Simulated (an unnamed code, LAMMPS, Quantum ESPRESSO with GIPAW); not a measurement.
# Separating shift and quadrupolar coupling in 27Al MQMAS of a model aluminophosphate glass

The model is an aluminophosphate glass of 45 atoms, P8Al6CaO30, relaxed by DFT; shifts by GIPAW (PBE, against aqueous Al3+), field gradients by PAW. The triple-quantum MAS spectrum is simulated at 9.4 T (104.4 MHz, spin 5/2), sheared, with both axes in ppm so that δ_F1 = δ_iso − (10/17) δ_QIS and the centre of gravity δ_F2 = δ_iso + δ_QIS.

```
ridge  atoms  δ_F1 (ppm)  δ_F2 (ppm)
    1      1       68.19        7.22
    2      1       67.63      -15.26
    3      1       67.44       -5.04
    4      1       53.12       12.07
    5      1       51.17       29.66
    6      1       49.24       13.00
```

Q: What are the isotropic shift and the quadrupolar product behind each ridge?

δ_iso = (17 δ_F1 + 10 δ_F2) / 27 and δ_QIS = (17/27)(δ_F2 − δ_F1) = −6000 (P_Q/ν0)² ppm, with P_Q = |C_Q| (1 + η²/3)^½.

```
ridge  δ_iso (ppm)  P_Q (MHz)  surroundings in the model  mean bond (Å)  bridge angle (°)
    1         45.6       8.35                      Al[4]          1.763               137
    2         36.9       9.73                      Al[4]          1.782               150
    3         40.6       9.10                      Al[4]          1.775               146
    4         37.9       6.85                      Al[4]          1.754               146
    5         43.2       4.96                      Al[4]          1.753               142
    6         35.8       6.44                      Al[4]          1.764               147
```

The last columns come from the model and can't be read from the spectrum alone. Sites with P_Q over about 8 MHz are hard to excite and would be weak in a measured spectrum. Over the 6 sites of class Al[4], δ_iso falls with the mean bridging angle, by 0.78 ppm for each degree (correlation -0.92; few points, so a rough guide). The shares of structural units belong to this one small cell, cooled at 10 K/ps, and are not those of a real glass; strain and the lack of motion tend to raise C_Q of tetrahedral and modifier sites. In tests on four oxide crystals this set-up gave field gradients 4 to 9 % above those of a second PAW code at oxygen, and 6 % below at Al in corundum. The response used a single k-point, (¼, ¼, ¼). In tests on three oxide cells of about 25 atoms that left errors of 1 to 3.5 ppm on Si and Al, under 1 ppm on B, Li and H and 5 to 12 ppm on O (r.m.s., against a shifted 2×2×2 mesh); other nuclei were not tested. Spans missed by up to 10 ppm on Si and Al and by tens of ppm on O, so none are given for anions. The reference line of 27Al has a scatter of 4.0 ppm.

Measured cost of this study's runs, whether or not they are used above (PBE, CaAl6P8O30, 45 atoms), on shared hosts:

| program | run | k-mesh | cutoff | hardware | wall time |
| --- | --- | --- | --- | --- | --- |
| unnamed code | SCF and fields at the nuclei | 2×2×2 | 420 eV | 4 threads of Arm Neoverse V2 | 29 s |

Each time is that of one step. Some steps read the files of earlier runs, which need not all be listed here.

[Logs are printed without paths, hosts, clocks, repeated set-up lines and the standing remarks that a program may print on its own settings, such as how far it seeks lower states.]

[Hosts, paths, dates, database ids (printed as entryN), source tags and the programs' standing remarks are cut or masked in the printed files.]

[Where a shifted k mesh is named, it is that of the shielding runs; field gradients and relaxations by the unnamed code can have run on the unshifted mesh.]

[This study's Quantum ESPRESSO runs used a patched development version (8.0dev).]
